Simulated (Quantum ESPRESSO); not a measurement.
# antimonene, 1 layer, rectangular cell: a series in strain along the second axis, part 4 of 7

What law, if any, do the results for antimonene, 1 layer, rectangular cell follow against strain along the second axis?

Quantum ESPRESSO 7.5; plane-wave DFT, PBE, GBRV ultrasoft pseudopotentials.

So far. Step 2 (Variable-cell relaxation of the reference):  The last row is no step: it is a fresh SCF in the final cell with a new plane-wave basis, +0 meV from the row before. Step 3 (Relaxing the ions, -4 %): The relaxation lowers the energy by 4 meV an atom.

**6. Band structure, -4 %**

Bands along a path place the edges.

The input, m0.bands.in:

```
&control
  prefix = 'm0.bands'
  outdir = './out'
  pseudo_dir = './pseudo'
  calculation = 'bands'
/
&system
  ibrav = 0
  nat = 4
  ntyp = 1
  ecutwfc = 40
  ecutrho = 200
  occupations = 'smearing'
  smearing = 'fd'
  degauss = 0.002
  nbnd = 36
/
&electrons
  conv_thr = 1e-07
  mixing_beta = 0.4
  electron_maxstep = 120
  mixing_mode = 'plain'
/
ATOMIC_SPECIES
  Sb  121.7600  sb_pbe_v1.4.uspp.F.UPF
CELL_PARAMETERS angstrom
  4.11872139900000 0.00000000000000 0.00000000000000
  0.00000000000000 6.84758370048000 0.00000000000000
  0.00000000000000 0.00000000000000 16.65000000000000
ATOMIC_POSITIONS crystal
  Sb  0.500000000000 0.168771822500 0.449937952900
  Sb  0.000000000000 0.668770105000 0.449936945900
  Sb  0.000000000000 0.331229895000 0.550063054100
  Sb  0.500000000000 0.831228177500 0.550062047100
K_POINTS crystal_b
5
  0.0000000000 0.0000000000 0.0000000000 12
  0.5000000000 0.0000000000 0.0000000000 12
  0.5000000000 0.5000000000 0.0000000000 12
  0.0000000000 0.5000000000 0.0000000000 12
  0.0000000000 0.0000000000 0.0000000000 1
```

Launch:

```sh
cp -r out/m0.scf.save out/m0.bands.save
cp out/m0.scf.xml out/m0.bands.xml
OMP_NUM_THREADS=1 mpirun -n 4 pw.x -nk 4 -in m0.bands.in > m0.bands.out
```

The program printed:

```text
[banner, memory and clock lines left out]
Program PWSCF v.7.5 starts

          URL

     Atomic positions and unit cell read from directory:
     ./out/m0.bands.save/

     Found identity + (  0.5000  0.5000 -0.0000) symmetry
     This is a supercell, fractional translations are disabled
     Message from routine setup:
     using ibrav=0 with symmetry is DISCOURAGED, use correct ibrav instead

     G-vector sticks info

     bravais-lattice index     =            0
     lattice parameter (alat)  =       7.7833  a.u.
     unit-cell volume          =    3168.9151 (a.u.)^3
     number of atoms/cell      =            4
     number of atomic types    =            1
     number of electrons       =        60.00
     number of Kohn-Sham states=           36
     kinetic-energy cutoff     =      40.0000  Ry
     charge density cutoff     =     200.0000  Ry
     Exchange-correlation=  SLA  PW   PBX  PBC
                           (   1   4   3   4   0   0   0)

     celldm(1)=   7.783255  celldm(2)=   0.000000  celldm(3)=   0.000000
     celldm(4)=   0.000000  celldm(5)=   0.000000  celldm(6)=   0.000000

     crystal axes: (cart. coord. in units of alat)
               a(1) = (   1.000000   0.000000   0.000000 )
               a(2) = (   0.000000   1.662551   0.000000 )
               a(3) = (   0.000000   0.000000   4.042517 )

     reciprocal axes: (cart. coord. in units 2 pi/alat)
               b(1) = (  1.000000  0.000000  0.000000 )
               b(2) = (  0.000000  0.601485  0.000000 )
               b(3) = (  0.000000  0.000000  0.247371 )

     PseudoPot. # 1 for Sb read from file:
     ./pseudo/sb_pbe_v1.4.uspp.F.UPF
     Pseudo is Ultrasoft + core correction, Zval = 15.0
     Generated by new atomic code, or converted to UPF format
     Using radial grid of  891 points,  6 beta functions with:
                l(1) =   0
                l(2) =   0
                l(3) =   1
                l(4) =   1
                l(5) =   2
                l(6) =   2
     Q(r) pseudized with  8 coefficients,  rinner =    1.350   1.350   1.350
                                                       1.350   1.350

     atomic species   valence    mass     pseudopotential
     Sb               15.00   121.76000     Sb( 1.00)

      4 Sym. Ops., with inversion, found

   Cartesian axes

     site n.     atom                  positions (alat units)
         1        Sb     tau(   1) = (   0.5000000   0.2805917   1.8188817  )
         2        Sb     tau(   2) = (   0.0000000   1.1118643   1.8188776  )
         3        Sb     tau(   3) = (   0.0000000   0.5506865   2.2236391  )
         4        Sb     tau(   4) = (   0.5000000   1.3819591   2.2236350  )

     number of k points=    49  Fermi-Dirac smearing, width (Ry)=  0.0020
                       cart. coord. in units 2pi/alat
        k(    1) = (   0.0000000   0.0000000   0.0000000), wk =   0.0408163
        k(    2) = (   0.0416667   0.0000000   0.0000000), wk =   0.0408163
        k(    3) = (   0.0833333   0.0000000   0.0000000), wk =   0.0408163
        k(    4) = (   0.1250000   0.0000000   0.0000000), wk =   0.0408163
        k(    5) = (   0.1666667   0.0000000   0.0000000), wk =   0.0408163
        k(    6) = (   0.2083333   0.0000000   0.0000000), wk =   0.0408163
        k(    7) = (   0.2500000   0.0000000   0.0000000), wk =   0.0408163
        k(    8) = (   0.2916667   0.0000000   0.0000000), wk =   0.0408163
        k(    9) = (   0.3333333   0.0000000   0.0000000), wk =   0.0408163
        k(   10) = (   0.3750000   0.0000000   0.0000000), wk =   0.0408163
        k(   11) = (   0.4166667   0.0000000   0.0000000), wk =   0.0408163
        k(   12) = (   0.4583333   0.0000000   0.0000000), wk =   0.0408163
        k(   13) = (   0.5000000   0.0000000   0.0000000), wk =   0.0408163
        k(   14) = (   0.5000000   0.0250619   0.0000000), wk =   0.0408163
        k(   15) = (   0.5000000   0.0501238   0.0000000), wk =   0.0408163
        k(   16) = (   0.5000000   0.0751857   0.0000000), wk =   0.0408163
        k(   17) = (   0.5000000   0.1002476   0.0000000), wk =   0.0408163
        k(   18) = (   0.5000000   0.1253095   0.0000000), wk =   0.0408163
        k(   19) = (   0.5000000   0.1503713   0.0000000), wk =   0.0408163
        k(   20) = (   0.5000000   0.1754332   0.0000000), wk =   0.0408163
        k(   21) = (   0.5000000   0.2004951   0.0000000), wk =   0.0408163
        k(   22) = (   0.5000000   0.2255570   0.0000000), wk =   0.0408163
        k(   23) = (   0.5000000   0.2506189   0.0000000), wk =   0.0408163
        k(   24) = (   0.5000000   0.2756808   0.0000000), wk =   0.0408163
        k(   25) = (   0.5000000   0.3007427   0.0000000), wk =   0.0408163
        k(   26) = (   0.4583333   0.3007427   0.0000000), wk =   0.0408163
        k(   27) = (   0.4166667   0.3007427   0.0000000), wk =   0.0408163
        k(   28) = (   0.3750000   0.3007427   0.0000000), wk =   0.0408163
        k(   29) = (   0.3333333   0.3007427   0.0000000), wk =   0.0408163
        k(   30) = (   0.2916667   0.3007427   0.0000000), wk =   0.0408163
        k(   31) = (   0.2500000   0.3007427   0.0000000), wk =   0.0408163
        k(   32) = (   0.2083333   0.3007427   0.0000000), wk =   0.0408163
        k(   33) = (   0.1666667   0.3007427   0.0000000), wk =   0.0408163
        k(   34) = (   0.1250000   0.3007427   0.0000000), wk =   0.0408163
        k(   35) = (   0.0833333   0.3007427   0.0000000), wk =   0.0408163
        k(   36) = (   0.0416667   0.3007427   0.0000000), wk =   0.0408163
        k(   37) = (   0.0000000   0.3007427   0.0000000), wk =   0.0408163
        k(   38) = (   0.0000000   0.2756808   0.0000000), wk =   0.0408163
        k(   39) = (   0.0000000   0.2506189   0.0000000), wk =   0.0408163
        k(   40) = (   0.0000000   0.2255570   0.0000000), wk =   0.0408163
        k(   41) = (   0.0000000   0.2004951   0.0000000), wk =   0.0408163
        k(   42) = (   0.0000000   0.1754332   0.0000000), wk =   0.0408163
        k(   43) = (   0.0000000   0.1503713   0.0000000), wk =   0.0408163
        k(   44) = (   0.0000000   0.1253095   0.0000000), wk =   0.0408163
        k(   45) = (   0.0000000   0.1002476   0.0000000), wk =   0.0408163
        k(   46) = (   0.0000000   0.0751857   0.0000000), wk =   0.0408163
        k(   47) = (   0.0000000   0.0501238   0.0000000), wk =   0.0408163
        k(   48) = (   0.0000000   0.0250619   0.0000000), wk =   0.0408163
        k(   49) = (   0.0000000   0.0000000   0.0000000), wk =   0.0408163

     Dense  grid:   151305 G-vectors     FFT dimensions: (  36,  60, 144)

     Smooth grid:   108353 G-vectors     FFT dimensions: (  32,  54, 128)

     The potential is recalculated from file :
[...]
1.8834   1.8834   2.3733   2.3733

          k = 0.2917 0.3007 0.0000 ( 13542 PWs)   bands (ev):

   -29.6814 -29.6813 -29.6311 -29.6311 -29.6006 -29.6006 -29.5782 -29.5782
   -29.5451 -29.5451 -29.5296 -29.5296 -29.5052 -29.5052 -29.4853 -29.4853
   -29.4710 -29.4709 -29.4160 -29.4160 -11.2193 -11.2192  -8.1165  -8.1164
    -4.1969  -4.1969  -2.8611  -2.8611  -1.9469  -1.9469   0.7115   0.7115
     2.0507   2.0508   2.3297   2.3297

          k = 0.2500 0.3007 0.0000 ( 13546 PWs)   bands (ev):

   -29.6815 -29.6815 -29.6362 -29.6362 -29.6021 -29.6020 -29.5834 -29.5834
   -29.5479 -29.5479 -29.5261 -29.5261 -29.5030 -29.5030 -29.4791 -29.4791
   -29.4685 -29.4684 -29.4165 -29.4164 -11.3740 -11.3740  -7.9426  -7.9425
    -4.0959  -4.0959  -2.9288  -2.9288  -1.8190  -1.8190   0.8263   0.8263
     1.9511   1.9511   2.5138   2.5139

          k = 0.2083 0.3007 0.0000 ( 13546 PWs)   bands (ev):

   -29.6815 -29.6815 -29.6418 -29.6417 -29.6026 -29.6026 -29.5878 -29.5877
   -29.5507 -29.5506 -29.5228 -29.5228 -29.5017 -29.5017 -29.4753 -29.4752
   -29.4639 -29.4638 -29.4169 -29.4169 -11.5107 -11.5106  -7.8041  -7.8040
    -3.9559  -3.9559  -2.9565  -2.9565  -1.7315  -1.7315   0.9750   0.9751
     1.7775   1.7775   2.6974   2.6974

          k = 0.1667 0.3007 0.0000 ( 13542 PWs)   bands (ev):

   -29.6814 -29.6814 -29.6471 -29.6470 -29.6030 -29.6030 -29.5909 -29.5908
   -29.5533 -29.5532 -29.5197 -29.5197 -29.5013 -29.5013 -29.4732 -29.4732
   -29.4583 -29.4582 -29.4175 -29.4174 -11.6258 -11.6257  -7.7025  -7.7025
    -3.8154  -3.8153  -2.9067  -2.9066  -1.6826  -1.6826   1.0301   1.0301
     1.6931   1.6932   2.7685   2.7685

          k = 0.1250 0.3007 0.0000 ( 13538 PWs)   bands (ev):

   -29.6812 -29.6812 -29.6517 -29.6517 -29.6037 -29.6037 -29.5925 -29.5925
   -29.5556 -29.5555 -29.5169 -29.5169 -29.5015 -29.5015 -29.4719 -29.4718
   -29.4531 -29.4530 -29.4180 -29.4180 -11.7170 -11.7170  -7.6339  -7.6339
    -3.7221  -3.7221  -2.7469  -2.7469  -1.6634  -1.6633   0.8337   0.8337
     1.8403   1.8404   2.7319   2.7320

          k = 0.0833 0.3007 0.0000 ( 13544 PWs)   bands (ev):

   -29.6808 -29.6808 -29.6554 -29.6553 -29.6046 -29.6046 -29.5930 -29.5930
   -29.5574 -29.5573 -29.5145 -29.5145 -29.5022 -29.5022 -29.4709 -29.4709
   -29.4491 -29.4490 -29.4185 -29.4185 -11.7831 -11.7830  -7.5915  -7.5914
    -3.6834  -3.6834  -2.5026  -2.5026  -1.6653  -1.6652   0.5194   0.5194
     2.0852   2.0853   2.6532   2.6532

          k = 0.0417 0.3007 0.0000 ( 13542 PWs)   bands (ev):

   -29.6805 -29.6805 -29.6578 -29.6577 -29.6055 -29.6055 -29.5930 -29.5929
   -29.5586 -29.5585 -29.5127 -29.5127 -29.5030 -29.5030 -29.4703 -29.4703
   -29.4465 -29.4464 -29.4189 -29.4189 -11.8231 -11.8230  -7.5689  -7.5688
    -3.6733  -3.6733  -2.2612  -2.2612  -1.6826  -1.6826   0.2416   0.2416
     2.3026   2.3027   2.5762   2.5762

          k = 0.0000 0.3007 0.0000 ( 13542 PWs)   bands (ev):

   -29.6804 -29.6804 -29.6586 -29.6585 -29.6058 -29.6058 -29.5929 -29.5929
   -29.5590 -29.5589 -29.5120 -29.5120 -29.5034 -29.5034 -29.4701 -29.4701
   -29.4456 -29.4455 -29.4190 -29.4190 -11.8364 -11.8364  -7.5619  -7.5618
    -3.6719  -3.6719  -2.1509  -2.1509  -1.6976  -1.6975   0.1270   0.1270
     2.4105   2.4105   2.5246   2.5246

          k = 0.0000 0.2757 0.0000 ( 13560 PWs)   bands (ev):

   -29.6810 -29.6797 -29.6632 -29.6537 -29.6059 -29.6056 -29.5960 -29.5897
   -29.5610 -29.5568 -29.5143 -29.5098 -29.5044 -29.5026 -29.4715 -29.4689
   -29.4507 -29.4405 -29.4192 -29.4188 -11.9488 -11.7157  -7.6166  -7.5248
    -3.8512  -3.4628  -2.2537  -2.0424  -1.7272  -1.6879   0.0519   0.2301
     2.3916   2.4158   2.4184   2.5949

          k = 0.0000 0.2506 0.0000 ( 13560 PWs)   bands (ev):

   -29.6817 -29.6791 -29.6676 -29.6487 -29.6060 -29.6053 -29.5988 -29.5863
   -29.5629 -29.5547 -29.5168 -29.5078 -29.5055 -29.5019 -29.4730 -29.4678
   -29.4557 -29.4356 -29.4195 -29.4186 -12.0524 -11.5873  -7.6910  -7.5026
    -3.9980  -3.2275  -2.3498  -1.9292  -1.7791  -1.6941   0.0075   0.3560
     2.2833   2.3603   2.4174   2.6142

          k = 0.0000 0.2256 0.0000 ( 13522 PWs)   bands (ev):

   -29.6823 -29.6785 -29.6717 -29.6436 -29.6061 -29.6048 -29.6015 -29.5828
   -29.5646 -29.5525 -29.5194 -29.5069 -29.5060 -29.5014 -29.4750 -29.4669
   -29.4604 -29.4310 -29.4197 -29.4185 -12.1469 -11.4520  -7.7861  -7.4921
    -4.1109  -2.9702  -2.4385  -1.8527  -1.8128  -1.7113  -0.0064   0.4985
     2.1395   2.3158   2.4095   2.5792

          k = 0.0000 0.2005 0.0000 ( 13542 PWs)   bands (ev):

   -29.6829 -29.6779 -29.6754 -29.6387 -29.6062 -29.6041 -29.6039 -29.5792
   -29.5661 -29.5504 -29.5222 -29.5084 -29.5044 -29.5010 -29.4776 -29.4660
   -29.4643 -29.4268 -29.4199 -29.4183 -12.2321 -11.3107  -7.9009  -7.4902
    -4.1906  -2.6956  -2.5192  -1.9446  -1.7352  -1.6949   0.0070   0.6502
     1.9931   2.2585   2.3968   2.4961

          k = 0.0000 0.1754 0.0000 ( 13556 PWs)   bands (ev):

   -29.6834 -29.6787 -29.6773 -29.6340 -29.6063 -29.6061 -29.6030 -29.5756
   -29.5675 -29.5485 -29.5251 -29.5100 -29.5029 -29.5006 -29.4809 -29.4673
   -29.4652 -29.4229 -29.4201 -29.4181 -12.3077 -11.1648  -8.0326  -7.4942
    -4.2394  -2.5915  -2.4084  -2.0494  -1.7619  -1.5776   0.0428   0.8023
     1.8500   2.1902   2.3764   2.3812

          k = 0.0000 0.1504 0.0000 ( 13554 PWs)   bands (ev):

   -29.6839 -29.6817 -29.6768 -29.6298 -29.6081 -29.6064 -29.6014 -29.5718
   -29.5686 -29.5469 -29.5282 -29.5116 -29.5016 -29.5004 -29.4848 -29.4693
   -29.4645 -29.4203 -29.4195 -29.4180 -12.3735 -11.0165  -8.1771  -7.5018
    -4.2615  -2.6548  -2.1610  -2.1151  -1.7869  -1.4635   0.0949   0.9420
     1.7142   2.1139   2.2349   2.3646

          k = 0.0000 0.1253 0.0000 ( 13536 PWs)   bands (ev):

   -29.6843 -29.6842 -29.6764 -29.6263 -29.6097 -29.6065 -29.5991 -29.5696
   -29.5681 -29.5459 -29.5313 -29.5130 -29.5005 -29.5002 -29.4890 -29.4707
   -29.4639 -29.4204 -29.4179 -29.4166 -12.4294 -10.8684  -8.3284  -7.5110
    -4.2622  -2.7089  -2.2728  -1.8605  -1.7690  -1.3558   0.1577   1.0486
     1.5885   2.0340   2.0944   2.3482

          k = 0.0000 0.1002 0.0000 ( 13530 PWs)   bands (ev):

   -29.6862 -29.6847 -29.6760 -29.6237 -29.6111 -29.6066 -29.5963 -29.5703
   -29.5643 -29.5457 -29.5346 -29.5138 -29.5000 -29.4996 -29.4931 -29.4716
   -29.4634 -29.4205 -29.4178 -29.4141 -12.4752 -10.7252  -8.4790  -7.5205
    -4.2478  -2.7535  -2.3784  -1.8497  -1.5086  -1.2585   0.2252   1.0892
     1.4756   1.9560   1.9906   2.3332

          k = 0.0000 0.0752 0.0000 ( 13530 PWs)   bands (ev):

   -29.6879 -29.6850 -29.6757 -29.6218 -29.6122 -29.6067 -29.5932 -29.5709
   -29.5605 -29.5462 -29.5379 -29.5140 -29.4999 -29.4989 -29.4968 -29.4723
   -29.4630 -29.4207 -29.4177 -29.4122 -12.5110 -10.5934  -8.6196  -7.5290
    -4.2253  -2.7883  -2.4711  -1.8661  -1.2317  -1.1757   0.2911   1.0382
     1.3784   1.8860   1.9545   2.3207

          k = 0.0000 0.0501 0.0000 ( 13532 PWs)   bands (ev):

   -29.6890 -29.6852 -29.6755 -29.6207 -29.6130 -29.6067 -29.5902 -29.5713
   -29.5569 -29.5472 -29.5413 -29.5135 -29.5000 -29.4999 -29.4984 -29.4727
   -29.4627 -29.4207 -29.4177 -29.4108 -12.5366 -10.4831  -8.7379  -7.5356
    -4.2019  -2.8133  -2.5442  -1.8795  -1.1121  -0.9860   0.3480   0.9205
     1.3015   1.8303   1.9722   2.3113

          k = 0.0000 0.0251 0.0000 ( 13524 PWs)   bands (ev):

   -29.6897 -29.6853 -29.6754 -29.6200 -29.6135 -29.6068 -29.5880 -29.5716
   -29.5534 -29.5483 -29.5445 -29.5127 -29.5025 -29.4998 -29.4981 -29.4730
   -29.4625 -29.4208 -29.4176 -29.4100 -12.5520 -10.4075  -8.8189  -7.5398
    -4.1844  -2.8284  -2.5912  -1.8879  -1.0719  -0.8051   0.3876   0.8018
     1.2508   1.7942   2.0023   2.3054

          k = 0.0000 0.0000 0.0000 ( 13531 PWs)   bands (ev):

   -29.6900 -29.6853 -29.6753 -29.6198 -29.6136 -29.6068 -29.5872 -29.5717
   -29.5514 -29.5487 -29.5465 -29.5122 -29.5034 -29.4998 -29.4980 -29.4730
   -29.4625 -29.4208 -29.4176 -29.4097 -12.5571 -10.3803  -8.8480  -7.5412
    -4.1779  -2.8334  -2.6075  -1.8907  -1.0582  -0.7357   0.4020   0.7510
     1.2329   1.7817   2.0155   2.3034

     XML data file, pseudopotentials, collected wavefunctions

                                        0.00s GPU  (     319 calls)
```

Run time: 57 s. Hardware: 4 MPI ranks of Arm Neoverse V1, shared host; peak memory 0.64 GiB.

Numbers from this step:

- valence top, on the run's zero: -0.7357 eV
- conduction bottom, on the run's zero: -0.006394 eV
- gap by band count: 0.7293 eV

Band numbers count within the set of bands kept for display. Electronic bands along the path, in eV, zero at the highest filled level of the SCF mesh; v1 is the highest filled band, c1 the lowest empty one:

| point | v4 | v3 | v2 | v1 | c1 | c2 | c3 | c4 |
| --- | --- | --- | --- | --- | --- | --- | --- | --- |
| Γ | -1.87 | -1.15 | -0.32 | 0.00 | 1.14 | 1.49 | 1.97 | 2.52 |
| halfway | -2.47 | -2.00 | -1.40 | -0.99 | 1.12 | 2.04 | 2.71 | 3.03 |
| X | -2.99 | -2.99 | -1.50 | -1.50 | 1.56 | 1.56 | 2.35 | 2.35 |
| halfway | -2.35 | -2.35 | -1.76 | -1.76 | 1.67 | 1.67 | 2.55 | 2.55 |
| S | -2.00 | -2.00 | -1.66 | -1.66 | 1.48 | 1.48 | 1.96 | 1.96 |
| halfway | -2.19 | -2.19 | -1.08 | -1.08 | 1.56 | 1.56 | 2.69 | 2.69 |
| Y | -1.42 | -1.42 | -0.96 | -0.96 | 0.86 | 0.86 | 3.15 | 3.15 |
| halfway | -1.43 | -1.38 | -1.05 | -0.73 | 0.83 | 1.68 | 2.45 | 2.85 |
| Γ | -1.87 | -1.15 | -0.32 | 0.00 | 1.14 | 1.49 | 1.97 | 2.52 |

Along this path the valence top lies at Γ and the conduction bottom near Y.

(Part 4 of 7 ends here.)

[Logs are printed without paths, hosts, clocks, repeated set-up lines and the standing remarks that a program may print on its own settings, such as how far it seeks lower states.]

[Hosts, paths, dates, database ids (printed as entryN), source tags and the programs' standing remarks are cut or masked in the printed files.]

[Maps of the electrostatic potential energy from the unnamed code leave out the sawtooth potential of an applied field or a dipole correction, so their vacuum need not be flat; planar profiles and work functions include it.]
